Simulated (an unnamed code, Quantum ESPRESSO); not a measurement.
# 1T-ZnF2, 1 layer: response to a perpendicular field, part 4 of 6

Wanted: polarisability and gap of 1T-ZnF2, 1 layer against a perpendicular field.

Quantum ESPRESSO 7.5; plane-wave DFT, RPBE, GBRV ultrasoft pseudopotentials made under PBE; geometry and cross-check by the unnamed code with PAW datasets.

So far. Step 6 (Ground state: field 0.1 V/Å): The dipole goes from 0.0000 to 0.0111 e Å, 0.1108 e Å per V/Å. Step 7 (Electrostatic potential): The slope in the vacuum is 0.100 eV/Å for an applied 0.10 V/Å, as it should be.

## (8) SCF with pw.x: field 0.2 V/Å

File f2.in:

```
&control
  prefix = 'f2'
  outdir = './out'
  pseudo_dir = './pseudo'
  calculation = 'scf'
  tprnfor = .true.
  tefield = .true.
  dipfield = .true.
/
&system
  ibrav = 0
  nat = 3
  ntyp = 2
  ecutwfc = 40
  ecutrho = 200
  input_dft = 'rpbe'
  occupations = 'smearing'
  smearing = 'fd'
  degauss = 0.004
  edir = 3
  emaxpos = 0.97
  eopreg = 0.04
  eamp = 0.00388938
/
&electrons
  conv_thr = 1e-09
  mixing_beta = 0.4
  electron_maxstep = 120
  mixing_mode = 'plain'
  startingpot = 'file'
/
ATOMIC_SPECIES
  F   18.9984  f_pbe_v1.4.uspp.F.UPF
  Zn  65.3800  zn_pbe_v1.uspp.F.UPF
CELL_PARAMETERS angstrom
  3.17604392247572 0.00000000000000 0.00000000000000
  -1.58802196123786 2.75053472039915 0.00000000000000
  0.00000000000000 0.00000000000000 19.07486515440000
ATOMIC_POSITIONS crystal
  F   0.666666666667 0.333333333333 0.448697117197
  Zn  0.000000000000 0.000000000000 0.500000271217
  F   0.333333333333 0.666666666667 0.551302611587
K_POINTS automatic
  12 12 1 0 0 0
```

Command:

```bash
$ cp -r out/f0.save out/f2.save
$ OMP_NUM_THREADS=1 mpirun -n 2 pw.x -nk 2 -in f2.in > f2.out
```

Output:

```text
[banner, memory and clock lines left out]
Program PWSCF v.7.5 starts
[...]
number of electrons       =        34.00
     number of Kohn-Sham states=           21
     kinetic-energy cutoff     =      40.0000  Ry
     charge density cutoff     =     200.0000  Ry
[...]
number of k points=    74  Fermi-Dirac smearing, width (Ry)=  0.0040
[...]
Dense  grid:    53821 G-vectors     FFT dimensions: (  27,  27, 180)
[...]
The initial density is read from file :
[...]
negative rho (up, down):  6.126E-04 0.000E+00
[...]
Starting wfcs are   21 randomized atomic wfcs
[...]
negative rho (up, down):  6.122E-04 0.000E+00
[...]
estimated scf accuracy    <       0.00073741 Ry
[...]
negative rho (up, down):  6.122E-04 0.000E+00
[...]
estimated scf accuracy    <       0.00013125 Ry
[...]
negative rho (up, down):  6.123E-04 0.000E+00
[...]
estimated scf accuracy    <       0.00000196 Ry
[...]
negative rho (up, down):  6.123E-04 0.000E+00
[...]
estimated scf accuracy    <       0.00000021 Ry
[...]
negative rho (up, down):  6.123E-04 0.000E+00
[...]
estimated scf accuracy    <       0.00000008 Ry
[...]
negative rho (up, down):  6.123E-04 0.000E+00
[...]
Computed dipole along edir(3) :
        Dipole                0.0419 Ry au,          0.1064 Debye
        Dipole field          0.0005 Ry au,
        E field amplitude [Ha a.u.]:  3.8894E-03
        Potential amp.        0.2368 Ry
        Total length         34.6044 bohr
[...]
the Fermi energy is    -3.2487 ev
!    total energy              =    -559.15196092 Ry
     estimated scf accuracy    <          8.1E-10 Ry
     smearing contrib. (-TS)   =      -0.00000000 Ry
     internal energy E=F+TS    =    -559.15196092 Ry
[...]
one-electron contribution =   -2518.95841639 Ry
     hartree contribution      =    1261.00799112 Ry
     xc contribution           =     -61.29668871 Ry
     ewald contribution        =     760.09545907 Ry
     electric field correction =      -0.00030601 Ry
     convergence has been achieved in   6 iterations
[...]
Total force =     0.016096     Total SCF correction =     0.000101
[...]
```

Numbers from this step:

```
free energy                          : -7607.6500 eV
Fermi energy                         : -3.249 eV
dipole along the normal              : 0.02215 e·Å
valence top, on the run's zero       : -6.132 eV
conduction bottom, on the run's zero : -1.451 eV
gap by band count                    : 4.682 eV
```

The dipole goes from 0.0000 to 0.0222 e Å, 0.1108 e Å per V/Å.

## (9) Electrostatic potential

File f2.pot.in:

```
&inputpp
  prefix = 'f2'
  outdir = './out'
  filplot = 'f2.pot.dat'
  plot_num = 11
/
```

Command:

```bash
$ OMP_NUM_THREADS=1 mpirun -n 2 pp.x -in f2.pot.in > f2.pot.out
```

This step gave:

| Quantity | Value |
| --- | --- |
| slope of the potential above | 0.2000 eV/Å |
| upper vacuum line continued to the top atoms, over the valence top | 8.926 eV |
| slope of the potential below | 0.2000 eV/Å |
| lower vacuum line continued to the bottom atoms, over the valence top | 8.993 eV |

The slope in the vacuum is 0.200 eV/Å for an applied 0.20 V/Å, as it should be.

## (10) Bands along a path: field 0.2 V/Å

File f2.bands.in:

```
&control
  prefix = 'f2.bands'
  outdir = './out'
  pseudo_dir = './pseudo'
  calculation = 'bands'
  tefield = .true.
  dipfield = .true.
/
&system
  ibrav = 0
  nat = 3
  ntyp = 2
  ecutwfc = 40
  ecutrho = 200
  input_dft = 'rpbe'
  occupations = 'smearing'
  smearing = 'fd'
  degauss = 0.004
  edir = 3
  emaxpos = 0.97
  eopreg = 0.04
  eamp = 0.00388938
  nbnd = 23
/
&electrons
  conv_thr = 1e-07
  mixing_beta = 0.4
  electron_maxstep = 120
  mixing_mode = 'local-TF'
/
ATOMIC_SPECIES
  F   18.9984  f_pbe_v1.4.uspp.F.UPF
  Zn  65.3800  zn_pbe_v1.uspp.F.UPF
CELL_PARAMETERS angstrom
  3.17604392247572 0.00000000000000 0.00000000000000
  -1.58802196123786 2.75053472039915 0.00000000000000
  0.00000000000000 0.00000000000000 19.07486515440000
ATOMIC_POSITIONS crystal
  F   0.666666666667 0.333333333333 0.448697117197
  Zn  0.000000000000 0.000000000000 0.500000271217
  F   0.333333333333 0.666666666667 0.551302611587
K_POINTS crystal_b
4
  0.0000000000 0.0000000000 0.0000000000 14
  0.5000000000 0.0000000000 0.0000000000 14
  0.3333333333 0.3333333333 0.0000000000 14
  0.0000000000 0.0000000000 0.0000000000 1
```

Command:

```bash
$ cp -r out/f2.save out/f2.bands.save
$ cp out/f2.xml out/f2.bands.xml
$ OMP_NUM_THREADS=1 mpirun -n 2 pw.x -nk 2 -in f2.bands.in > f2.bands.out
```

Output:

```text
[banner, memory and clock lines left out]
Program PWSCF v.7.5 starts
[citation notice left out]

[...]
bravais-lattice index     =            0
     lattice parameter (alat)  =       6.0019  a.u.
     unit-cell volume          =    1124.5058 (a.u.)^3
     number of atoms/cell      =            3
     number of atomic types    =            2
     number of electrons       =        34.00
     number of Kohn-Sham states=           23
     kinetic-energy cutoff     =      40.0000  Ry
     charge density cutoff     =     200.0000  Ry
     Exchange-correlation= RPBE
                           (   1   4  44   4   0   0   0)

[...]
PseudoPot. # 1 for F  read from file:
     ./pseudo/f_pbe_v1.4.uspp.F.UPF
     Pseudo is Ultrasoft, Zval =  7.0
     Generated by new atomic code, or converted to UPF format
     Using radial grid of  799 points,  4 beta functions with:
                l(1) =   0
                l(2) =   0
                l(3) =   1
                l(4) =   1
     Q(r) pseudized with  8 coefficients,  rinner =    0.950   0.950   0.950

     PseudoPot. # 2 for Zn read from file:
     ./pseudo/zn_pbe_v1.uspp.F.UPF
     Pseudo is Ultrasoft, Zval = 20.0
     Generated by new atomic code, or converted to UPF format
     Using radial grid of  943 points,  6 beta functions with:
                l(1) =   0
                l(2) =   0
                l(3) =   1
                l(4) =   1
                l(5) =   2
                l(6) =   2
     Q(r) pseudized with  8 coefficients,  rinner =    1.100   1.100   1.100
                                                       1.100   1.100

     atomic species   valence    mass     pseudopotential
     F                 7.00    18.99840     F ( 1.00)
     Zn               20.00    65.38000     Zn( 1.00)

     No symmetry found

[...]
number of k points=    43  Fermi-Dirac smearing, width (Ry)=  0.0040
[...]
Dense  grid:    53821 G-vectors     FFT dimensions: (  27,  27, 180)

     Smooth grid:    38329 G-vectors     FFT dimensions: (  25,  25, 150)

     The potential is recalculated from file :
     ./out/f2.bands.save/charge-density

     negative rho (up, down):  6.123E-04 0.000E+00

     Adding external electric field

     Computed dipole along edir(3) :
        Dipole                0.0419 Ry au,          0.1064 Debye
        Dipole field          0.0005 Ry au,

        E field amplitude [Ha a.u.]:  3.8894E-03
        Potential amp.        0.2368 Ry
        Total length         34.6044 bohr

     Starting wfcs are   21 randomized atomic wfcs +    2 random wfcs

     Band Structure Calculation
     Davidson diagonalization with overlap

     ethr =  2.94E-10,  avg # of iterations = 35.6

     End of band structure calculation

          k = 0.0000 0.0000 0.0000 (  4765 PWs)   bands (ev):

  -127.9274 -82.1722 -82.1282 -82.1282 -27.1648 -26.4192 -10.3793 -10.3793
   -10.2320  -8.9362  -8.9362  -7.8269  -7.5659  -7.5659  -7.2646  -6.1323
    -6.1323  -1.4506   1.4139   1.8724   2.8442   3.4318   4.6301

          k = 0.0357 0.0206 0.0000 (  4753 PWs)   bands (ev):

  -127.9274 -82.1722 -82.1283 -82.1283 -27.1601 -26.4195 -10.3781 -10.3738
   -10.2246  -8.9454  -8.9424  -7.8757  -7.5675  -7.5458  -7.2553  -6.1535
    -6.1359  -1.4054   1.4405   1.9008   2.8691   3.4582   4.6586

[...]
```

Band numbers count within the set of bands kept for display. Electronic bands along the path, in eV, zero at the highest filled level of the SCF mesh; v1 is the highest filled band, c1 the lowest empty one:

```
  point     v4     v3     v2     v1    c1
      Γ  -1.43  -1.13   0.00   0.00  4.68
halfway  -1.61  -1.01  -0.55  -0.07  6.43
      M  -2.28  -1.50  -0.33  -0.03  8.55
halfway  -1.89  -1.60  -0.32  -0.20  8.78
      K  -1.89  -1.87  -0.32  -0.30  9.05
halfway  -1.66  -1.06  -0.48  -0.20  6.89
      Γ  -1.43  -1.13   0.00   0.00  4.68
```

Upper empty bands that drop with the field can be states of the vacuum, held by the sawtooth; they depend on the cell's width.

Along this path the valence top lies at Γ and the conduction bottom at Γ. The valence levels at Γ and M lie only 0.03 eV apart, so strain, functional or spin-orbit coupling can change their order.

## (11) SCF with pw.x: field -0.2 V/Å

f3.in is the input of step 8 with these lines changed:

```diff
@@ -1,3 +1,3 @@
 &control
-  prefix = 'f2'
+  prefix = 'f3'
   outdir = './out'
@@ -22,3 +22,3 @@
   eopreg = 0.04
-  eamp = 0.00388938
+  eamp = -0.00388938
 /
```

Command:

```bash
$ cp -r out/f0.save out/f3.save
$ OMP_NUM_THREADS=1 mpirun -n 2 pw.x -nk 2 -in f3.in > f3.out
```

Output:

```text
[banner, memory and clock lines left out]
Program PWSCF v.7.5 starts
[...]
number of electrons       =        34.00
     number of Kohn-Sham states=           21
     kinetic-energy cutoff     =      40.0000  Ry
     charge density cutoff     =     200.0000  Ry
[...]
number of k points=    74  Fermi-Dirac smearing, width (Ry)=  0.0040
[...]
Dense  grid:    53821 G-vectors     FFT dimensions: (  27,  27, 180)
[...]
The initial density is read from file :
[...]
negative rho (up, down):  6.126E-04 0.000E+00
[...]
Starting wfcs are   21 randomized atomic wfcs
[...]
negative rho (up, down):  6.122E-04 0.000E+00
[...]
estimated scf accuracy    <       0.00073714 Ry
[...]
negative rho (up, down):  6.122E-04 0.000E+00
[...]
estimated scf accuracy    <       0.00013104 Ry
[...]
negative rho (up, down):  6.123E-04 0.000E+00
[...]
estimated scf accuracy    <       0.00000196 Ry
[...]
negative rho (up, down):  6.123E-04 0.000E+00
[...]
estimated scf accuracy    <       0.00000020 Ry
[...]
negative rho (up, down):  6.123E-04 0.000E+00
[...]
estimated scf accuracy    <       0.00000007 Ry
[...]
negative rho (up, down):  6.123E-04 0.000E+00
[...]
Computed dipole along edir(3) :
        Dipole               -0.0418 Ry au,         -0.1063 Debye
        Dipole field         -0.0005 Ry au,
        E field amplitude [Ha a.u.]: -3.8894E-03
        Potential amp.       -0.2368 Ry
        Total length         34.6044 bohr
[...]
the Fermi energy is    -3.2944 ev
!    total energy              =    -559.15196073 Ry
     estimated scf accuracy    <          9.1E-10 Ry
     smearing contrib. (-TS)   =      -0.00000000 Ry
     internal energy E=F+TS    =    -559.15196073 Ry
[...]
one-electron contribution =   -2518.95840200 Ry
     hartree contribution      =    1261.00797492 Ry
     xc contribution           =     -61.29668690 Ry
     ewald contribution        =     760.09545907 Ry
     electric field correction =      -0.00030582 Ry
     convergence has been achieved in   6 iterations
[...]
Total force =     0.016097     Total SCF correction =     0.000115
[...]
```

This step gave:

- Fermi energy: -3.294 eV
- dipole along the normal: -0.02213 e·Å
- valence top, on the run's zero: -6.199 eV
- conduction bottom, on the run's zero: -1.518 eV

The dipole goes from 0.0000 to -0.0221 e Å, 0.1107 e Å per V/Å.

## (12) Potential by pp.x

File f3.pot.in:

```
&inputpp
  prefix = 'f3'
  outdir = './out'
  filplot = 'f3.pot.dat'
  plot_num = 11
/
```

Command:

```bash
$ OMP_NUM_THREADS=1 mpirun -n 2 pp.x -in f3.pot.in > f3.pot.out
```

Read from the output:

| Property | Result |
| --- | --- |
| slope of the potential above | -0.2000 eV/Å |
| upper vacuum line continued to the top atoms, over the valence top | 8.993 eV |
| slope of the potential below | -0.2000 eV/Å |
| lower vacuum line continued to the bottom atoms, over the valence top | 8.926 eV |

The slope in the vacuum is -0.200 eV/Å for an applied -0.20 V/Å, as it should be.

Each curve counts from the valence top of its own run.

The runs together. Table of potential energy by z:

```
z (Å)  potential at 0 V/Å (eV)  potential at 0.1 V/Å (eV)  potential at 0.2 V/Å (eV)  potential at -0.2 V/Å (eV)
    0                     8.96                       8.54                       8.12                        9.80
    1                     8.96                       8.22                       7.48                        10.4
    2                     8.96                       8.32                       7.68                        10.2
    3                     8.96                       8.42                       7.88                        10.0
    4                     8.96                       8.52                       8.08                        9.84
    5                     8.96                       8.62                       8.28                        9.64
    6                     8.96                       8.72                       8.48                        9.44
    7                     8.91                       8.76                       8.62                        9.19
    8                     6.26                       6.20                       6.14                        6.37
    9                    -3.80                      -3.82                      -3.83                       -3.77
   10                    -4.15                      -4.14                      -4.13                       -4.18
   11                     5.26                       5.31                       5.36                        5.15
   12                     8.89                       9.02                       9.15                        8.62
   13                     8.96                       9.19                       9.42                        8.49
   14                     8.96                       9.29                       9.62                        8.30
   15                     8.96                       9.39                       9.82                        8.10
   16                     8.96                       9.49                       10.0                        7.90
   17                     8.96                       9.59                       10.2                        7.70
   18                     8.96                       9.69                       10.4                        7.50
```

## (13) Band structure: field -0.2 V/Å

f3.bands.in is the input of step 10 with these lines changed:

```diff
@@ -1,3 +1,3 @@
 &control
-  prefix = 'f2.bands'
+  prefix = 'f3.bands'
   outdir = './out'
@@ -21,3 +21,3 @@
   eopreg = 0.04
-  eamp = 0.00388938
+  eamp = -0.00388938
   nbnd = 23
```

Command:

```bash
$ cp -r out/f3.save out/f3.bands.save
$ cp out/f3.xml out/f3.bands.xml
$ OMP_NUM_THREADS=1 mpirun -n 2 pw.x -nk 2 -in f3.bands.in > f3.bands.out
```

Output:

```text
[banner, memory and clock lines left out]
Program PWSCF v.7.5 starts
[citation notice left out]

[...]
bravais-lattice index     =            0
     lattice parameter (alat)  =       6.0019  a.u.
     unit-cell volume          =    1124.5058 (a.u.)^3
     number of atoms/cell      =            3
     number of atomic types    =            2
     number of electrons       =        34.00
     number of Kohn-Sham states=           23
     kinetic-energy cutoff     =      40.0000  Ry
     charge density cutoff     =     200.0000  Ry
     Exchange-correlation= RPBE
                           (   1   4  44   4   0   0   0)

[...]
PseudoPot. # 1 for F  read from file:
     ./pseudo/f_pbe_v1.4.uspp.F.UPF
     Pseudo is Ultrasoft, Zval =  7.0
     Generated by new atomic code, or converted to UPF format
     Using radial grid of  799 points,  4 beta functions with:
                l(1) =   0
                l(2) =   0
                l(3) =   1
                l(4) =   1
     Q(r) pseudized with  8 coefficients,  rinner =    0.950   0.950   0.950

     PseudoPot. # 2 for Zn read from file:
     ./pseudo/zn_pbe_v1.uspp.F.UPF
     Pseudo is Ultrasoft, Zval = 20.0
     Generated by new atomic code, or converted to UPF format
     Using radial grid of  943 points,  6 beta functions with:
                l(1) =   0
                l(2) =   0
                l(3) =   1
                l(4) =   1
                l(5) =   2
                l(6) =   2
     Q(r) pseudized with  8 coefficients,  rinner =    1.100   1.100   1.100
                                                       1.100   1.100

     atomic species   valence    mass     pseudopotential
     F                 7.00    18.99840     F ( 1.00)
     Zn               20.00    65.38000     Zn( 1.00)

     No symmetry found

[...]
number of k points=    43  Fermi-Dirac smearing, width (Ry)=  0.0040
[...]
Dense  grid:    53821 G-vectors     FFT dimensions: (  27,  27, 180)

     Smooth grid:    38329 G-vectors     FFT dimensions: (  25,  25, 150)

     The potential is recalculated from file :
     ./out/f3.bands.save/charge-density

     negative rho (up, down):  6.123E-04 0.000E+00

     Adding external electric field

     Computed dipole along edir(3) :
        Dipole               -0.0418 Ry au,         -0.1063 Debye
        Dipole field         -0.0005 Ry au,

        E field amplitude [Ha a.u.]: -3.8894E-03
        Potential amp.       -0.2368 Ry
        Total length         34.6044 bohr

     Starting wfcs are   21 randomized atomic wfcs +    2 random wfcs

     Band Structure Calculation
     Davidson diagonalization with overlap

     ethr =  2.94E-10,  avg # of iterations = 35.6

     End of band structure calculation

          k = 0.0000 0.0000 0.0000 (  4765 PWs)   bands (ev):

  -127.9945 -82.2394 -82.1954 -82.1954 -27.2320 -26.4864 -10.4464 -10.4464
   -10.2991  -9.0033  -9.0033  -7.8941  -7.6331  -7.6331  -7.3317  -6.1995
    -6.1995  -1.5177   1.3706   1.8815   2.8652   3.4218   4.6846

          k = 0.0357 0.0206 0.0000 (  4753 PWs)   bands (ev):

  -127.9945 -82.2394 -82.1954 -82.1954 -27.2272 -26.4866 -10.4453 -10.4410
   -10.2917  -9.0126  -9.0096  -7.9428  -7.6347  -7.6129  -7.3224  -6.2207
    -6.2030  -1.4725   1.3975   1.9099   2.8893   3.4490   4.7130

[...]
```

Band numbers count within the set of bands kept for display. The electronic bands at the labelled points (eV, zero at the highest filled level of the SCF mesh; v1 is the highest filled band, c1 the lowest empty one):

(Unchanged from step 10.)

Upper empty bands that drop with the field can be states of the vacuum, held by the sawtooth; they depend on the cell's width.

Along this path the valence top lies at Γ and the conduction bottom at Γ. The valence levels at Γ and M lie only 0.03 eV apart, so strain, functional or spin-orbit coupling can change their order.

(Part 4 of 6 ends here.)

[Logs are printed without paths, hosts, clocks, repeated set-up lines and the standing remarks that a program may print on its own settings, such as how far it seeks lower states.]

[Hosts, paths, dates, database ids (printed as entryN), source tags and the programs' standing remarks are cut or masked in the printed files.]

[Maps of the electrostatic potential energy from the unnamed code leave out the sawtooth potential of an applied field or a dipole correction, so their vacuum need not be flat; planar profiles and work functions include it.]
